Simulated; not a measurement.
# Dielectric response of Li2O (111) films, part 2 of 4

Aim: the electronic and static ε of antifluorite Li2O (111) from films of several thicknesses in a field.

Plane-wave DFT, r2SCAN, built-in PAW.

So far. Step 2 (Relaxing the slab, 6 atoms, units 2): The gap is 3.44 eV, with the valence edge 4.19 eV and the conduction edge 0.75 eV under the upper vacuum level. Step 3 (Atoms held, 6 atoms, units 2, field 0.05 V/Å): The dipole is 0.0116 e·Å, and the gap on the mesh 3.382 eV.

### Step 4. Single point, 6 atoms, units 2, field -0.05 V/Å

input.yaml

```yaml
crystal:
  lattice:
    - [3.2668333279, -2.9e-09, 0.0]
    - [-1.6334166614, 2.8291606533, 0.0]
    - [0.0, 0.0, 22.0010373655]
  atoms:
    - { symbol: Li, position: [0.6666666667, 0.3333333333, 0.4120724282] }
    - { symbol: O, position: [0.3333333333, 0.6666666667, 0.4399728104] }
    - { symbol: Li, position: [0.0, 0.0, 0.4700201971] }
    - { symbol: Li, position: [0.3333333333, 0.6666666667, 0.5299798002] }
    - { symbol: O, position: [0.0, 0.0, 0.5600271911] }
    - { symbol: Li, position: [0.6666666667, 0.3333333333, 0.587927573] }
kpoints:
  mp_grid: { grid: [12, 12, 1] }
hamiltonian:
  xc: r2scan
scf:
  occupations: { method: fixed }
  convergence: { dr2_threshold: 1.0e-10 }
efield:
  axis: 3
  dipole_correction: true
  ramp_position: 0.97
  ramp_width: 0.06
  amplitude: -0.05
output:
  write_potential: true
  write_density: true
  volumetric_format: npy
```

Run with:

```
$ dft run input.yaml --threads 4 --pin off --max-ram 12288MiB --backend cpu --events-out ev --progress --plain --runs-dir out
```

Numbers of over 12 decimals in the logs are rounded to 6 here.

Log:

```text
[...]
Crystal: 6 atoms, lattice volume = 203.342 Å³
Basis set: ecut = 500 eV, 5079 PW (Γ), exchange–correlation on 96×96×648 points (64 copies of the dense FFT grid, shifted against one another)
Bands: 18, of which v1, the nominal top of the filled ones, is band 12 counted from 1 (11 counted from 0)
Symmetry: 6 space group operations
k-points: 19 of 144 (time reversal used)
[...]
k-point 0: bands = [... 8 lower, -2.8000, -2.8000, -2.5599, -2.5599, 0.8226, 1.1413, 1.7896, 2.6038, ... 2 higher]
  k-point 1: bands = [... 8 lower, -2.8974, -2.8683, -2.7057, -2.5965, 0.9523, 1.2550, 1.9200, 2.7255, ... 2 higher]
  k-point 2: bands = [... 8 lower, -3.0672, -3.0413, -2.9915, -2.7016, 1.3294, 1.5958, 2.3091, 3.0903, ... 2 higher]
  k-point 18: bands = [... 8 lower, -4.1718, -3.6647, -3.2363, -3.1951, 5.3688, 5.9847, 6.1046, 6.5277, ... 2 higher]
[key lines of the parts left out:]
SCF converged after 11 iterations
Free energy (F): -1963.606486 eV
Fermi energy:    -2.559857 eV
Dipole field:    D = -0.010325 V/Å  (p = -0.011603 e·Å, saw-weighted, corrected)
```

Run time: 7.1 s. Hardware: 4 threads of Arm Neoverse V1, shared host; peak memory 0.74 GiB; 27 s of CPU time.

The dipole is -0.0116 e·Å, and the gap on the mesh 3.382 eV.

### Step 5. Response with the atoms held, 6 atoms, units 2

This step: plane-wave DFT, r2SCAN, built-in PAW; response to a field along the normal, atoms held.

The two fields give this film's response with the atoms held: the electronic part.

Numbers from this step:

* equivalent conductor thickness p/(ε₀AE): 4.543 Å
* distance between the outer atoms: 3.869 Å
* thickness: 5.335 Å

Local field over the applied field, running mean. From the potentials at -0.05 and 0.05 V/Å; running mean over 2.667 Å, taken twice. The local field over applied field by z:

| z (Å) | local field over applied field |
| --- | --- |
| 4.5 | 0.996 |
| 5.0 | 0.991 |
| 5.5 | 0.978 |
| 6.0 | 0.951 |
| 6.5 | 0.902 |
| 7.0 | 0.825 |
| 7.5 | 0.724 |
| 8.0 | 0.606 |
| 8.5 | 0.491 |
| 9.0 | 0.400 |
| 9.5 | 0.339 |
| 10.0 | 0.307 |
| 10.5 | 0.299 |
| 11.0 | 0.299 |
| 11.5 | 0.299 |
| 12.0 | 0.307 |
| 12.5 | 0.339 |
| 13.0 | 0.400 |
| 13.5 | 0.491 |
| 14.0 | 0.605 |
| 14.5 | 0.723 |
| 15.0 | 0.825 |
| 15.5 | 0.902 |
| 16.0 | 0.951 |
| 16.5 | 0.978 |
| 17.0 | 0.991 |
| 17.5 | 0.996 |

The induced electron density oscillates, so the rows of the table below give means over windows of 0.5 Å about each position, cut where the curve ends. Its maxima inside the range that stand out by 2 % of the span (Å: e/Å³ per V/Å): 8.56: 0.00318, 9.78: 0.00122, 11.54: 0.00367, 12.63: 0.00123. Its minima: 9.37: -0.00123, 10.46: -0.00367, 12.22: -0.00122, 13.45: -0.00318.

Electrons, planar mean, per unit field. The induced electron density by z; means over each step:

| z (Å) | induced electron density (e/Å³ per V/Å) |
| --- | --- |
| 4.5 | 5.8e-6 |
| 5.0 | 1.6e-5 |
| 5.5 | 4.4e-5 |
| 6.0 | 1.1e-4 |
| 6.5 | 2.9e-4 |
| 7.0 | 6.6e-4 |
| 7.5 | 0.00136 |
| 8.0 | 0.00238 |
| 8.5 | 0.00307 |
| 9.0 | 0.00170 |
| 9.5 | -3.1e-4 |
| 10.0 | -7.3e-4 |
| 10.5 | -0.00317 |
| 11.0 | -3.9e-6 |
| 11.5 | 0.00317 |
| 12.0 | 7.4e-4 |
| 12.5 | 3.1e-4 |
| 13.0 | -0.00169 |
| 13.5 | -0.00307 |
| 14.0 | -0.00238 |
| 14.5 | -0.00136 |
| 15.0 | -6.7e-4 |
| 15.5 | -2.9e-4 |
| 16.0 | -1.1e-4 |
| 16.5 | -4.4e-5 |
| 17.0 | -1.6e-5 |
| 17.5 | -5.8e-6 |

By hand: between -0.05 and 0.05 V/Å the dipole changes by 0.02321 e·Å, a slope of 0.2321 e·Å²/V. A perfect conductor of thickness t has p = ε₀AEt, so t = 180.95 × 0.2321 / 9.242 = 4.54 Å (e/ε₀ = 180.95 V·Å, A in Å²).

The induced dipole is that of a conductor 4.54 Å thick.

### Step 6. Field on, atoms free, 6 atoms, field 0.05 V/Å

This step: plane-wave DFT, r2SCAN, built-in PAW.

Now the atoms may follow the field. A weak field makes forces of meV/Å to tens of meV/Å, so the force tolerance is set well below the usual one.

Changes to input.yaml since step 4:

```diff
@@ -24,3 +24,6 @@
   ramp_width: 0.06
-  amplitude: -0.05
+  amplitude: 0.05
+relax:
+  f_tol: 0.0006
+  max_steps: 70
 output:
```

Log:

```text
[...]
Crystal: 6 atoms, lattice volume = 203.342 Å³
Basis set: ecut = 500 eV, 5079 PW (Γ), exchange–correlation on 96×96×648 points (64 copies of the dense FFT grid, shifted against one another)
Bands: 18, of which v1, the nominal top of the filled ones, is band 12 counted from 1 (11 counted from 0)
Symmetry: 6 space group operations
k-points: 19 of 144 (time reversal used)
[...]
SCF iter   1: F=—  HF=-1963.441730 eV  |F-HF|=—  |Δ(HF+E_count)|=         —  Δρ=4.15e-3  dr2=4.31e-2  dr2_τ=1.16e-1  ethr=1.77e-3  p=-0.000 e·Å  D=-1.98e-8 V/Å  ΔV_dip=0.00 eV  dr2_dipole=3.58e-4  V_vac-E_F(+/−)=5.01/4.01 eV  ⟨swp⟩=4.3  Hψ=1479  notcnv=0  defer=70
[...]
SCF iter  10: F=-1963.606486 eV  HF=-1963.606486 eV  |F-HF|=3.21e-10  |Δ(HF+E_count)|=  8.34e-10  Δρ=2.23e-7  dr2=4.80e-11  dr2_τ=6.13e-12  ethr=1.00e-12  p=0.012 e·Å  D=1.03e-2 V/Å  ΔV_dip=-0.23 eV  dr2_dipole=1.79e-14  V_vac-E_F(+/−)=4.56/3.78 eV  ⟨swp⟩=6.7  Hψ=1399  notcnv=0
SCF 1 converged in 10 iterations: F = -1963.606486 eV  dr2 = 4.80e-11
[...]
relax step   1: F+E_penalty+E_count = -1963.60648574 eV  Δ(F+E_penalty+E_count) = +0.000e0 eV  max|allowed force component| = 2.892e-2 eV/Å  Δτ_max = 0.0000 Å  (10 SCF iters, accepted)
[...]
SCF iter   7: F=-1963.606557 eV  HF=-1963.606557 eV  |F-HF|=1.07e-11  |Δ(HF+E_count)|=   1.14e-9  Δρ=7.42e-8  dr2=9.06e-12  dr2_τ=5.70e-13  ethr=1.00e-12  p=0.014 e·Å  D=1.22e-2 V/Å  ΔV_dip=-0.27 eV  dr2_dipole=3.76e-13  V_vac-E_F(+/−)=4.54/3.81 eV  ⟨swp⟩=6.6  Hψ=1408  notcnv=0
SCF 2 converged in 7 iterations: F = -1963.606557 eV  dr2 = 9.06e-12
relax step   2: F+E_penalty+E_count = -1963.60655662 eV  Δ(F+E_penalty+E_count) = -7.088e-5 eV  max|allowed force component| = 1.024e-2 eV/Å  Δτ_max = 0.0012 Å  (7 SCF iters, accepted)
SCF iter   1: F=—  HF=-1963.606520 eV  |F-HF|=—  |Δ(HF+E_count)|=         —  Δρ=3.33e-5  dr2=1.30e-5  dr2_τ=3.27e-5  ethr=4.25e-7  p=0.014 e·Å  D=1.22e-2 V/Å  ΔV_dip=-0.27 eV  dr2_dipole=4.16e-6  V_vac-E_F(+/−)=4.54/3.81 eV  ⟨swp⟩=2.0  Hψ=794  notcnv=0  defer=62
[...]
SCF iter   6: F=-1963.606566 eV  HF=-1963.606566 eV  |F-HF|=2.41e-10  |Δ(HF+E_count)|=   1.39e-9  Δρ=3.29e-7  dr2=9.24e-11  dr2_τ=1.39e-11  ethr=1.00e-12  p=0.015 e·Å  D=1.32e-2 V/Å  ΔV_dip=-0.29 eV  dr2_dipole=5.25e-12  V_vac-E_F(+/−)=4.53/3.82 eV  ⟨swp⟩=5.1  Hψ=1585  notcnv=0
SCF 3 converged in 6 iterations: F = -1963.606566 eV  dr2 = 9.24e-11
[...]
relax step   3: F+E_penalty+E_count = -1963.60656594 eV  Δ(F+E_penalty+E_count) = -9.322e-6 eV  max|allowed force component| = 7.459e-4 eV/Å  Δτ_max = 0.0006 Å  (6 SCF iters, accepted)
SCF iter   1: F=—  HF=-1963.606566 eV  |F-HF|=—  |Δ(HF+E_count)|=         —  Δρ=2.10e-6  dr2=1.71e-8  dr2_τ=1.35e-8  ethr=4.40e-9  p=0.015 e·Å  D=1.32e-2 V/Å  ΔV_dip=-0.29 eV  dr2_dipole=2.34e-9  V_vac-E_F(+/−)=4.53/3.82 eV  ⟨swp⟩=2.0  Hψ=874  notcnv=0  defer=31
[...]
SCF iter   4: F=-1963.606566 eV  HF=-1963.606566 eV  |F-HF|=2.73e-11  |Δ(HF+E_count)|=  9.28e-11  Δρ=1.90e-7  dr2=4.37e-11  dr2_τ=5.81e-12  ethr=1.00e-12  p=0.015 e·Å  D=1.32e-2 V/Å  ΔV_dip=-0.29 eV  dr2_dipole=1.58e-12  V_vac-E_F(+/−)=4.53/3.82 eV  ⟨swp⟩=6.0  Hψ=1357  notcnv=0
SCF 4 converged in 4 iterations: F = -1963.606566 eV  dr2 = 4.37e-11
relax step   4: F+E_penalty+E_count = -1963.60656602 eV  Δ(F+E_penalty+E_count) = -8.059e-8 eV  max|allowed force component| = 2.368e-4 eV/Å  Δτ_max = 0.0001 Å  (4 SCF iters, accepted)
NSCF: frozen V_eff on 19 k-points
the band table was solved once a step of the walk had ended and its energy, with any forces and stress, was formed, with the checks that follow a solve (2996 applications of the Hamiltonian). They found nothing against the state; the energy, forces and stress were not computed again (output.eigenvalues in the input reference)
[...]
SCF iter   2: F=-1963.606566 eV  HF=-1963.606566 eV  |F-HF|=9.32e-12  |Δ(HF+E_count)|=  3.30e-11  Δρ=1.02e-7  dr2=1.59e-11  dr2_τ=1.73e-12  ethr=1.00e-12  p=0.015 e·Å  D=1.32e-2 V/Å  ΔV_dip=-0.29 eV  dr2_dipole=1.17e-12  V_vac-E_F(+/−)=4.53/3.82 eV  ⟨swp⟩=6.0  Hψ=1323  notcnv=0
SCF 5 converged in 2 iterations: F = -1963.606566 eV  dr2 = 1.59e-11
[...]
SCF converged after 2 iterations
[...]
Free energy (F): -1963.606566 eV
[...]
Internal energy: -1963.606566 eV  (E = F + TS)
E sigma→0 (E₀):  -1963.606566 eV
Fermi energy:    -2.561318 eV
Dipole field:    D = 0.013185 V/Å  (p = 0.014817 e·Å, saw-weighted, corrected)
Work function:   not extracted (applied field tilts the vacuum); planar V_es + V_field profile in the machine report
[...]
--- Forces (eV/Å), atoms counted from 1 ---
  atom   1  Li     0.00000000     0.00000000    -0.00014415
  atom   2  O     -0.00000000     0.00000000    -0.00004959
  atom   3  Li     0.00000000    -0.00000000     0.00025717
  atom   4  Li    -0.00000000     0.00000000     0.00026194
  atom   5  O      0.00000000    -0.00000000    -0.00003990
  atom   6  Li     0.00000000    -0.00000000    -0.00013945
  max |Σ_I F_I| component: 1.46e-4 eV/Å
--- Band table (eV; the first three rows and the last of 19) ---
  k-point 0: bands = [... 8 lower, -2.7982, -2.7982, -2.5613, -2.5613, 0.8451, 1.1190, 1.8048, 2.5932, ... 2 higher]
  k-point 1: bands = [... 8 lower, -2.8955, -2.8666, -2.7074, -2.5978, 0.9764, 1.2311, 1.9354, 2.7148, ... 2 higher]
  k-point 2: bands = [... 8 lower, -3.0667, -3.0399, -2.9927, -2.7025, 1.3574, 1.5679, 2.3250, 3.0794, ... 2 higher]
  k-point 18: bands = [... 8 lower, -4.1824, -3.6649, -3.2217, -3.2094, 5.3696, 6.0180, 6.0722, 6.5365, ... 2 higher]
--- Relaxed structure (4 steps of the walk, 4 accepted, 0 SCFs on fresh bases) ---
  F+E_penalty+E_count = -1963.60656602 eV   max|allowed force component| = 2.368e-4 eV/Å
  atoms:
    - { symbol: Li, position: [0.666667, 0.333333, 0.412144] }
    - { symbol: O, position: [0.333333, 0.666667, 0.439889] }
    - { symbol: Li, position: [0, 0, 0.470031] }
    - { symbol: Li, position: [0.333333, 0.666667, 0.529990] }
    - { symbol: O, position: [0, 0, 0.559944] }
    - { symbol: Li, position: [0.666667, 0.333333, 0.588001] }
```

Run time: 18 s. Hardware: 4 threads; peak memory 0.78 GiB; 68 s of CPU time.

No atom moved by 0.005 Å in the relaxation.

Numbers from this step:

- gap on the k-mesh: 3.406 eV
- dipole along the normal: 0.01482 e·Å

The relaxation took 4 steps and lowered the energy by 8.0e-5 eV; the largest force on the free atoms ends at 2.4e-4 eV/Å.

The dipole is 0.0148 e·Å, and the gap on the mesh 3.406 eV.

### Step 7. Relaxing in the field, 6 atoms, field -0.05 V/Å

The opposite sign, again from the field-free geometry; the difference of the two cancels what relaxes without a field.

Changes to input.yaml since step 6:

```diff
@@ -24,3 +24,3 @@
   ramp_width: 0.06
-  amplitude: 0.05
+  amplitude: -0.05
 relax:
```

Log:

```text
[...]
Crystal: 6 atoms, lattice volume = 203.342 Å³
Basis set: ecut = 500 eV, 5079 PW (Γ), exchange–correlation on 96×96×648 points (64 copies of the dense FFT grid, shifted against one another)
Bands: 18, of which v1, the nominal top of the filled ones, is band 12 counted from 1 (11 counted from 0)
Symmetry: 6 space group operations
k-points: 19 of 144 (time reversal used)
[...]
F+E_penalty+E_count = -1963.60656602 eV   max|allowed force component| = 2.369e-4 eV/Å
  atoms:
    - { symbol: Li, position: [0.666667, 0.333333, 0.411999] }
    - { symbol: O, position: [0.333333, 0.666667, 0.440056] }
    - { symbol: Li, position: [0, 0, 0.470010] }
    - { symbol: Li, position: [0.333333, 0.666667, 0.529969] }
    - { symbol: O, position: [0, 0, 0.560111] }
    - { symbol: Li, position: [0.666667, 0.333333, 0.587856] }
[key lines of the parts left out:]
SCF converged after 2 iterations
Free energy (F): -1963.606566 eV
Fermi energy:    -2.561318 eV
Dipole field:    D = -0.013185 V/Å  (p = -0.014817 e·Å, saw-weighted, corrected)
```

The job ended after 18 s (4 threads; peak memory 0.78 GiB; 68 s of CPU time).

Hardly anything moved in the relaxation; the energy changed by under 0.2 meV an atom.

The relaxation took 4 steps and lowered the energy by 8.0e-5 eV; the largest force on the free atoms ends at 2.4e-4 eV/Å.

The dipole is -0.0148 e·Å, and the gap on the mesh 3.406 eV.

### Step 8. Response with the atoms relaxed, 6 atoms, units 2

This step: plane-wave DFT, r2SCAN, built-in PAW; response to a field along the normal, atoms relaxed.

The two relaxed runs give the static response.

This step gave:

```yaml
equivalent_conductor_thickness_p_eps_0ae: 5.802 Å
```

Local field over the applied field, running mean. From the potentials at -0.05 and 0.05 V/Å; running mean over 2.667 Å, taken twice. Local field over applied field against z:

z (Å), local field over applied field and a bar from the least value:
```
      4.5      0.997 ##############################
      5.0      0.993 ##############################
      5.5      0.983 ##############################
      6.0      0.962 #############################
      6.5      0.895 ###########################
      7.0      0.763 ######################
      7.5      0.643 ##################
      8.0      0.495 #############
      8.5      0.327 ########
      9.0      0.188 ###
      9.5      0.153 ##
     10.0      0.139 #
     10.5      0.110 
     11.0      0.103 
     11.5      0.110 
     12.0      0.139 #
     12.5      0.153 ##
     13.0      0.187 ###
     13.5      0.327 ########
     14.0      0.495 #############
     14.5      0.642 ##################
     15.0      0.762 ######################
     15.5      0.894 ###########################
     16.0      0.962 #############################
     16.5      0.982 ##############################
     17.0      0.993 ##############################
     17.5      0.997 ##############################
```

The induced dipole is that of a conductor 5.80 Å thick.

### Step 9. Relaxing the slab, 9 atoms, units 3

This step: plane-wave DFT, r2SCAN, built-in PAW.

System of this step: Li2O (111), 3 units. The cell holds 9 atoms: 6 Li and 3 O. Cell: a = 3.267 Å, b = 3.267 Å, c = 24.668 Å, α = 90.0°, β = 90.0°, γ = 120.0°. It derives from Li2O (antifluorite Li2O). Vacuum lies along c.

The next thickness, treated alike, so that differences show the interior and the faces cancel.

input.yaml

```yaml
crystal:
  lattice:
    - [3.26683333, 0.0, 0.0]
    - [-1.63341666, 2.82916065, 0.0]
    - [0.0, 0.0, 24.6683956091]
  atoms:
    - { symbol: Li, position: [0.66666667, 0.33333333, 0.3648392925] }
    - { symbol: O, position: [0.33333333, 0.66666667, 0.391871434] }
    - { symbol: Li, position: [0.0, 0.0, 0.4189035755] }
    - { symbol: Li, position: [0.33333333, 0.66666667, 0.4729678585] }
    - { symbol: O, position: [0.0, 0.0, 0.5] }
    - { symbol: Li, position: [0.66666667, 0.33333333, 0.5270321415] }
    - { symbol: Li, position: [0.0, 0.0, 0.5810964245] }
    - { symbol: O, position: [0.66666667, 0.33333333, 0.608128566] }
    - { symbol: Li, position: [0.33333333, 0.66666667, 0.6351607075] }
kpoints:
  mp_grid: { grid: [12, 12, 1] }
hamiltonian:
  xc: r2scan
scf:
  occupations: { method: fixed }
  convergence: { dr2_threshold: 1.0e-09 }
efield:
  axis: 3
  dipole_correction: true
  ramp_position: 0.97
  ramp_width: 0.06
relax:
  f_tol: 0.003
  max_steps: 100
output:
  eigenvalues: true
  write_potential: true
  write_density: true
  volumetric_format: npy
  elf: true
```

Log:

```text
[...]
Crystal: 9 atoms, lattice volume = 227.995 Å³
Basis set: ecut = 500 eV, 5735 PW (Γ), exchange–correlation on 96×96×720 points (64 copies of the dense FFT grid, shifted against one another)
Bands: 27, of which v1, the nominal top of the filled ones, is band 18 counted from 1 (17 counted from 0)
Symmetry: 6 space group operations
[...]
- { symbol: Li, position: [0.333333, 0.666667, 0.473453] }
    - { symbol: O, position: [0, 0, 0.500000] }
    - { symbol: Li, position: [0.666667, 0.333333, 0.526547] }
    - { symbol: Li, position: [-7.408678173084828e-19, -3.704339086542393e-19, 0.579948] }
    - { symbol: O, position: [0.666667, 0.333333, 0.606749] }
    - { symbol: Li, position: [0.333333, 0.666667, 0.631645] }
[key lines of the parts left out:]
SCF converged after 2 iterations
Free energy (F): -2945.800049 eV
Fermi energy:    -2.014989 eV
Dipole field:    D = 0.000000 V/Å  (p = 0.000000 e·Å, saw-weighted, corrected)
Work function:   Φ+ = 4.1930 eV   Φ− = 4.1930 eV
```

Run time: 39 s. Hardware: 4 threads; peak memory 0.92 GiB.

The steps of the relaxation:

| step | energy less that of the first step (eV) | largest force component (eV/Å) |
| --- | --- | --- |
| 1 | 0.0000 | 0.2638 |
| 2 | -0.0146 | 0.0932 |
| 3 | -0.0182 | 0.0185 |
| 4 | -0.0184 | 0.0138 |
| 5 | -0.0184 | 0.0018 |

Forces are held to the 6 operations that the run works with; a distortion that breaks them can't arise in this run.

The atoms that moved most (Å):

| atom | dx | dy | dz | length |
| --- | --- | --- | --- | --- |
| Li9 | 0.000 | 0.000 | -0.087 | 0.087 |
| Li1 | 0.000 | 0.000 | 0.087 | 0.087 |
| O8 | 0.000 | 0.000 | -0.034 | 0.034 |
| O2 | 0.000 | 0.000 | 0.034 | 0.034 |
| Li3 | 0.000 | 0.000 | 0.028 | 0.028 |
| Li7 | 0.000 | 0.000 | -0.028 | 0.028 |
| Li4 | 0.000 | 0.000 | 0.012 | 0.012 |
| Li6 | 0.000 | 0.000 | -0.012 | 0.012 |

The relaxation took 5 steps and lowered the energy by 0.018 eV; the largest force on the free atoms ends at 0.0018 eV/Å.

The gap is 3.52 eV, with the valence edge 4.19 eV and the conduction edge 0.68 eV under the upper vacuum level.

### Step 10. Atoms held, 9 atoms, units 3, field 0.05 V/Å

input.yaml

```yaml
crystal:
  lattice:
    - [3.2668333279, -2.9e-09, 0.0]
    - [-1.6334166614, 2.8291606533, 0.0]
    - [0.0, 0.0, 24.6683956091]
  atoms:
    - { symbol: Li, position: [0.6666666667, 0.3333333333, 0.3683550453] }
    - { symbol: O, position: [0.3333333333, 0.6666666667, 0.3932511305] }
    - { symbol: Li, position: [0.0, 0.0, 0.4200515667] }
    - { symbol: Li, position: [0.3333333333, 0.6666666667, 0.4734529238] }
    - { symbol: O, position: [0.0, 0.0, 0.5000000004] }
    - { symbol: Li, position: [0.6666666667, 0.3333333333, 0.5265470768] }
    - { symbol: Li, position: [0.0, 0.0, 0.5799484336] }
    - { symbol: O, position: [0.6666666667, 0.3333333333, 0.6067488688] }
    - { symbol: Li, position: [0.3333333333, 0.6666666667, 0.6316449542] }
kpoints:
  mp_grid: { grid: [12, 12, 1] }
hamiltonian:
  xc: r2scan
scf:
  occupations: { method: fixed }
  convergence: { dr2_threshold: 1.0e-10 }
efield:
  axis: 3
  dipole_correction: true
  ramp_position: 0.97
  ramp_width: 0.06
  amplitude: 0.05
output:
  write_potential: true
  write_density: true
  volumetric_format: npy
```

Log:

```text
[...]
Crystal: 9 atoms, lattice volume = 227.995 Å³
Basis set: ecut = 500 eV, 5735 PW (Γ), exchange–correlation on 96×96×720 points (64 copies of the dense FFT grid, shifted against one another)
Bands: 27, of which v1, the nominal top of the filled ones, is band 18 counted from 1 (17 counted from 0)
Symmetry: 6 space group operations
k-points: 19 of 144 (time reversal used)
[...]
k-point 0: bands = [... 14 lower, -2.1423, -2.1423, -2.0041, -2.0041, 1.3862, 1.6756, 2.3338, 3.1188, ... 5 higher]
  k-point 1: bands = [... 14 lower, -2.2331, -2.1928, -2.1450, -2.0374, 1.5089, 1.7955, 2.4636, 3.2444, ... 5 higher]
  k-point 2: bands = [... 14 lower, -2.5202, -2.3300, -2.2934, -2.1322, 1.8706, 2.1510, 2.8504, 3.6196, ... 5 higher]
  k-point 18: bands = [... 14 lower, -3.1923, -2.9897, -2.6982, -2.6143, 6.0170, 6.0864, 6.5074, 6.7031, ... 5 higher]
[key lines of the parts left out:]
SCF converged after 12 iterations
Free energy (F): -2945.800445 eV
Fermi energy:    -2.004098 eV
Dipole field:    D = 0.012582 V/Å  (p = 0.015853 e·Å, saw-weighted, corrected)
```

Wall time 12 s (4 threads); peak memory 0.87 GiB.

The dipole is 0.0159 e·Å, and the gap on the mesh 3.390 eV.

(Continued in part 3 of 4.)

[Logs are printed without paths, hosts, clocks, repeated set-up lines and the standing remarks that a program may print on its own settings, such as how far it seeks lower states.]

[Hosts, paths, dates, database ids (printed as entryN), source tags and the programs' standing remarks are cut or masked in the printed files.]

[Maps of the electrostatic potential energy from the program leave out the sawtooth potential of an applied field or a dipole correction, so their vacuum need not be flat; planar profiles and work functions include it.]
